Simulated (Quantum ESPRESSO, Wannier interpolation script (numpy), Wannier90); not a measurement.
# 2H ReF2 monolayer: spin Hall conductivity from Wannier functions, part 3 of 3

Aim: the intrinsic spin Hall conductivity of 2H ReF2 monolayer and its change with filling.

Quantum ESPRESSO and Wannier90; PBE, plane waves, spinors with spin–orbit coupling; Wannier interpolation.

So far. Step 3 (Relaxation): Over 5 geometries the lattice constant goes from 2.656 to 2.662 Å and the thickness between the outer atoms from 3.43 to 3.42 Å; the total force ends at 0.0022 eV/Å. Step 4 (The state with spin–orbit coupling): The moments are lost.

## (10) Sums over the zone

Level of this step: Wannier interpolation of PBE plane-wave DFT on spinors with spin-orbit coupling, PseudoDojo norm-conserving fully relativistic potentials; rigid bands, intrinsic parts; majority spin along the axis (Wannier interpolation script (numpy)).

Now the model is summed over the zone. Several meshes show the convergence; the finer ones use the symmetry of the state to skip equivalent points.

A script takes Wannier90's subspace and gauge as they are, with no iterations of its own, and reads the exact spin matrices. Pairs of states closer than 0.02 eV are damped in the spin and orbital sums (the key broadening serves the optics alone). Meshes are rounded to multiples of the Wannier mesh, and the results are averaged over the point group, which imposes its zeros and equalities. The cell holds 15.7 Å along the normal, vacuum included. Logs give S/cm of that cell; tables and results give the sheet's conductance, and components with a current or field along the normal have no meaning. The axis is that of the majority spin, which the programs print as a positive magnetization.

File berry.in:

```
seed = w
model = wannier90
reduce_mesh = true
fermi_energy = 0.07732
temperature = 100
threads = 4
electrons = 21
meshes = 72 72 1  150 150 1  228 228 1
outer_window = -24.56 30.47
frozen_window = -24.56 1.76
broadening = 0.1
plane = -0.5 -0.5 -0.0  1 0 0  0 1 0
plane_points = 61
node_window = 0.2
node_mesh = 14
```

Run with:

```bash
python berry.py berry.in
```

The program printed:

```text
Wannier interpolation of Berry-phase quantities

 bands 94, functions 28, k-points 36 (6 6 1), neighbours 8
 states in the outer window: 72 to 92; frozen: 22 to 26
 subspace: Omega_I = 16.9800 A^2 [...]; least singular value of the projections 6.87e-04; [...]; share on the trial orbitals 0.9380
 total spread 19.6778 A^2
   n      centre (A)                     spread (A^2)
   1   -1.3281    0.7591    7.8450     1.2886
   2   -1.3278    0.7591    7.8450     1.2888
   3    0.0055   -0.0102    7.8449     0.9663
   4    0.0063   -0.0102    7.8449     0.9663
   5    0.0000    0.0281    7.8450     1.0439
   6    0.0000    0.0281    7.8450     1.0441
[...]
sums are averaged over 24 operations of the point group (12 with time reversal)
 Fermi level of the model for 21 electrons at 100 K: 0.0684 eV (-9 meV from the typed one)
 model ready after 2 s

 anomalous Hall conductivity at the Fermi level (S/cm)
   mesh            T = 0: yz          zx          xy    |  T: yz          zx          xy       seconds   points summed
   72   72    1          0.0         0.0         0.0  |         0.0         0.0         0.0       2.0      5184
  150  150    1          0.0         0.0         0.0  |         0.0         0.0         0.0       1.0      2340
  228  228    1          0.0         0.0         0.0  |         0.0         0.0         0.0       2.0      5040
 mesh 72 72 1: spin Hall z:xy x:yz y:zx     185.2       4.1      34.1; orbital     425.6    -529.2    -502.0; Nernst   0.000   0.000   0.000
 mesh 150 150 1: spin Hall z:xy x:yz y:zx     186.0       3.9      34.1; orbital     426.4    -531.0    -502.8; Nernst   0.000   0.000   0.000
 mesh 228 228 1: spin Hall z:xy x:yz y:zx     186.3       3.2      34.1; orbital     426.3    -530.0    -502.9; Nernst   0.000   0.000   0.000
 largest part removed by the averaging on the shifted mesh 72 72 1 (noise of model and mesh): ahc 4, shc 8, ohc 6

 at the Fermi level, T = 100 K: states below 21.000, density of states 3.349 /eV a cell
[...]
plasma energies xx yy zz (eV):    4.093    4.093    0.000
[...]
spin Hall conductivity ((hbar/e) S/cm); rows current, columns field
   x         0.0        0.0        0.0
             0.0        0.0        3.2
             0.0      -34.1        0.0
   y         0.0        0.0       -3.2
             0.0        0.0        0.0
            34.1        0.0        0.0
   z         0.0      186.3        0.0
          -186.3        0.0        0.0
             0.0        0.0        0.0
 orbital (atom-centred) Hall conductivity ((hbar/e) S/cm); rows current, columns field
   x         0.0        0.0        0.0
             0.0        0.0     -530.0
             0.0      502.9        0.0
   y         0.0        0.0      530.0
             0.0        0.0        0.0
          -502.9        0.0        0.0
   z         0.0      426.3        0.0
          -426.3        0.0        0.0
             0.0        0.0        0.0
[...]
curvature map on 61 x 61 points: largest |Omega| x y z (A^2)        0.1        0.2       32.2

 touching points of neighbouring bands within 0.2 eV: 17 found (1 s; the search isn't exhaustive)
    k (fractional)              lower band  E-EF (eV)  Chern number
   0.2536   0.0183   0.0000       21       0.066 line or unresolved
   0.0319   0.2599   0.0000       21       0.024 line or unresolved
   0.2240  -0.2075   0.0000       21      -0.009 line or unresolved
  -0.0665  -0.2724   0.0000       21      -0.049 line or unresolved
   0.3196  -0.0684   0.0000       21      -0.002 line or unresolved
  -0.2484   0.3190   0.0000       21       0.005 line or unresolved
  -0.2483   0.2455   0.0000       21       0.115 line or unresolved
   0.2788  -0.3039   0.0000       21      -0.007 line or unresolved
  -0.1677  -0.1250   0.0000       21       0.149 line or unresolved
   0.3687  -0.0787   0.0000       21      -0.076 line or unresolved
  -0.1731   0.4898   0.0000       21      -0.130 line or unresolved
   0.3651   0.3635   0.0000       21      -0.080 line or unresolved
  -0.2691  -0.3582   0.0000       21      -0.079 line or unresolved
  -0.4998   0.1815   0.0000       21      -0.130 line or unresolved
   0.1713  -0.4884   0.0000       21      -0.124 line or unresolved
   0.4970  -0.1796   0.0000       21      -0.133 line or unresolved
  -0.3698  -0.3596   0.0000       21      -0.081 line or unresolved

 done after 10 s
```

The job ended after 10 s (4 threads of Arm Neoverse V1, shared host; peak memory 0.25 GiB; 26 s of CPU time).

The model follows the run's bands within 1.5 eV of the Fermi energy to 11 meV r.m.s. and 68 meV at worst, inside the 50 and 400 meV that were set as limits.

On the meshes from coarse to fine the spin Hall component z:xy at 100 K reads 0.750, 0.753 and 0.755 (hbar/e) e²/h. The last step changes it by under 1 %, so at the Fermi energy the sum has settled for this model.

T = 100 K, mesh [228, 228, 1]. The spin Hall conductivity, z:xy by shift of the Fermi energy, zero at the neutral filling:

shift of the Fermi energy (eV), spin Hall conductivity, z:xy ((hbar/e) e²/h) and a bar from the least value:
```
    -1.50      -0.80 ########
    -1.40      -0.79 ########
    -1.35      -0.79 ########
    -1.25      -0.78 ########
    -1.20      -0.74 #########
    -1.10      -0.55 ###########
    -1.00      -0.41 ############
    -0.95      -0.36 #############
    -0.85      -0.26 ##############
    -0.75      -0.14 ###############
    -0.70      -0.06 ################
    -0.60       0.08 #################
    -0.55       0.21 ##################
    -0.45       0.47 #####################
    -0.35       0.88 #########################
    -0.30       1.10 ###########################
    -0.20       1.11 ###########################
    -0.10       1.01 ##########################
    -0.05       0.88 #########################
     0.00       0.76 ########################
     0.05       0.74 ########################
     0.10       0.93 #########################
     0.20       1.38 ##############################
     0.30       1.17 ############################
     0.35       0.74 ########################
     0.45       0.16 ##################
     0.55      -0.20 ##############
     0.60      -0.33 #############
     0.70      -0.53 ###########
     0.75      -0.60 ##########
     0.85      -0.73 #########
     0.95      -0.94 #######
     1.00      -1.18 ####
     1.10      -1.61 
     1.20      -1.23 ####
     1.25      -0.94 #######
     1.35      -0.35 #############
     1.40      -0.12 ###############
     1.50       0.05 #################
```

Sign(Ω) log10(1 + |Ω|/Å²), Ω along z of the filled states over k along [1.0, 0.0, 0.0] and k along [0.0, 1.0, 0.0].

Ten even steps from '_' (-1.39) to '@' (1.39), each cell a mean:
```
==++++==::**########==--==++++======++**==::::::::##++======
========--==##########==--==============##--::::::**++======
++++++==--++**####**##**++====++++++++++**##......::****++++
**####**++******++++++++****++****####****==..______..--****
::::------==++++++======++++++----------::::::..____....::::
::::::::--==++++++==========++====----::::::::::....::..::::
::::::--==++++++====--------==++++======--::::::::**##++==::
==--::--==++++++**++==========++**++++++==--::::--%%++==****
**##==----==++++**++++++======++++****++++==----++##++====++
==++**========++**++++++++====++++++++**++==----==**++======
====++++++--==++++++++++++++==++++++++++++========++++======
++++++====++++++==============================++**======++++
++++++==--++**++++==--========++++========--==++++++++--==++
==++++==::==****++====----====++++++======--======****++::--
----++==..**####**++======--==++++++++++==--======++####**++
##++==::--########**++++++====++********++========++**######
####%%##%%%%##########****++++==++++++++++======++**########
######%%@@@@%%######**********======++++++======++******####
----**%%@@@@@@%%++----::::--====------======------==--::::--
====----##%%%%%%::--==========++++==--::----::--==**++======
++++++==--######**::++++++++++++++**++::::::::::++**++++++++
++++++==::########++--==++++++====++**++::::::::--##++====++
```
Columns: k along [1.0, 0.0, 0.0] from -0.5 to 0.5; rows upwards: k along [0.0, 1.0, 0.0] from -0.5 to 0.5.

## (11) Spin Hall conductivity by postw90

postw90 gives one component by its own formula, as a check of size and sign.

File w.win:

```
(the same file with)
berry = true
berry_task = shc
shc_method = qiao
berry_kmesh = 66 66 1
shc_alpha = 1
shc_beta = 2
shc_gamma = 3
kubo_adpt_smr = false
kubo_smr_fixed_en_width = 0.1
fermi_energy_min = -0.9227
fermi_energy_max = 1.0773
fermi_energy_step = 0.1
```

Run with:

```bash
OMP_NUM_THREADS=1 mpirun -n 4 postw90.x w > shc.out
```

The program printed:

```text
[excerpt: banners, tables of k-points and intermediate centres left out]
                                    SYSTEM
                                    ------
                              Lattice Vectors (Ang)
                    a_1     2.661642   0.000000   0.000000
                    a_2    -1.330821   2.305050   0.000000
                    a_3     0.000000   0.000000  15.690000
                   Unit Cell Volume:      96.26157  (Ang^3)
                        Reciprocal-Space Vectors (Ang^-1)
                    b_1     2.360642   1.362917  -0.000000
                    b_2     0.000000   2.725835   0.000000
                    b_3     0.000000  -0.000000   0.400458
 *----------------------------------------------------------------------------*
 |   Site       Fractional Coordinate          Cartesian Coordinate (Ang)     |
 +----------------------------------------------------------------------------+
 | re   1   0.00000   0.00000   0.50000   |    0.00000   0.00000   7.84500    |
 | f    1   0.33333   0.66667   0.60898   |   -0.00000   1.53670   9.55482    |
 | f    2   0.33333   0.66667   0.39102   |   -0.00000   1.53670   6.13518    |
 *----------------------------------------------------------------------------*
 *-------------------------------- POSTW90 -----------------------------------*
 |  Number of Wannier Functions               :                28             |
 |  Number of electrons per state             :                 1             |
 |  Scissor shift applied to conduction bands :             0.000             |
 |  Number of valence bands                   :       not defined             |
 |  Fermi energy     :      21 steps from   -0.923 to    1.077 eV             |
 |  Output verbosity (1=low, 5=high)          :                 1             |
[... cut ...]
 | Completeness relation is fully satisfied [Eq. (B1), PRB 56, 12847 (1997)]  |
 +----------------------------------------------------------------------------+
 |                  b_k Vectors (Ang^-1) and Weights (Ang^2)                  |
 |                  ----------------------------------------                  |
 |            No.         b_k(x)      b_k(y)      b_k(z)        w_b           |
 |            ---        --------------------------------     --------        |
 +----------------------------------------------------------------------------+
 |                           b_k Directions (Ang^-1)                          |
 |                           -----------------------                          |
 |            No.           x           y           z                         |
 |            ---        --------------------------------                     |
 +----------------------------------------------------------------------------+
 Reading restart information from file w.chk :
 written on   at 23:24:36 ... done
 Reading overlaps from w.mmn in get_AA_R
 Computed and read Wannier centres different. This can happen for guiding_centres=T
 Reading spin matrices from w.spn in get_SS_R : Created
 Reading spin matrices from w.spn in get_SHC_R : Created
 Reading overlaps from w.mmn in get_SHC_R
 Properties calculated in module  b e r r y
   * Spin Hall Conductivity
     Qiao's SHC (Phys.Rev.B 98.214402)
     Fermi energy scan
 Calculation started
   k-points       wall      diff
 Interpolation grid: 66 66 1
 Using fixed smearing
       fixed smearing width    0.100 eV
 Output data files related to Spin Hall conductivity:
   * w-shc-fermiscan.dat
 All done: postw90 exiting
```

T = 0 K, mesh [66, 66, 1]. Spin Hall conductivity, z:xy against shift of the Fermi energy, zero at the Fermi energy typed for the model:

```tsv
shift of the Fermi energy (eV)	spin Hall conductivity, z:xy ((hbar/e) e²/h)
-1.000	-0.409
-0.900	-0.294
-0.800	-0.194
-0.700	-0.028
-0.600	0.112
-0.500	0.389
-0.400	0.712
-0.300	1.06
-0.200	1.03
-0.100	0.927
0.000	0.659
0.100	0.974
0.200	1.33
0.300	1.05
0.400	0.358
0.500	0.003
0.600	-0.267
0.700	-0.466
0.800	-0.558
0.900	-0.71
1.000	-0.896
```

The scan is centred on the Fermi energy typed for the model. At zero temperature and on this coarse mesh it is a rough check: at zero shift it gives 0.659 against 0.755 from the script's dense sum.

## (12) A check by hand

The log gives 186.3 (ħ/e) × S/cm for a cell 15.69 Å high. A sheet's conductance is that value times the height: 186.3 S/cm × 15.69×10⁻⁸ cm = 2.923×10⁻⁵ S. One quantum is e²/h = 3.874×10⁻⁵ S, so the sheet carries 0.755 (ħ/e) × e²/h, whatever the vacuum.

## (13) Summary of results

```json
{
 "state": "non-magnetic",
 "spin Hall conductivity z:xy (spin:current,field) at 100 K": "0.755 (hbar/e) e²/h",
 "Wannier functions": "28, miss along the path 11 meV r.m.s. near the Fermi energy"
}
```

In words: The spin Hall conductivity z:xy is 0.755 (hbar/e) e²/h. The curvature on the map reaches about 32 Å². Only the intrinsic part is computed; wherever there are carriers, scattering adds side-jump and skew parts of either sign. The typed moments were lost or fell under 0.15 μB, so the values are those of a state taken as non-magnetic.

[Logs and program files are shortened in this print: banners, set-up blocks, solver, clock and traceback lines can be left out without a mark of their own.]

[Logs are printed without paths, hosts, clocks, repeated set-up lines and the standing remarks that a program may print on its own settings, such as how far it seeks lower states.]

[Hosts, paths, dates, database ids (printed as entryN), source tags and the programs' standing remarks are cut or masked in the printed files.]

[Where a cell is said to come from a database of computed structures, the database is the Materials Project.]

[Lattice constants of own cells that a recipe calls measured were typed without a cited source.]

[This study's Quantum ESPRESSO runs used version 7.5.]
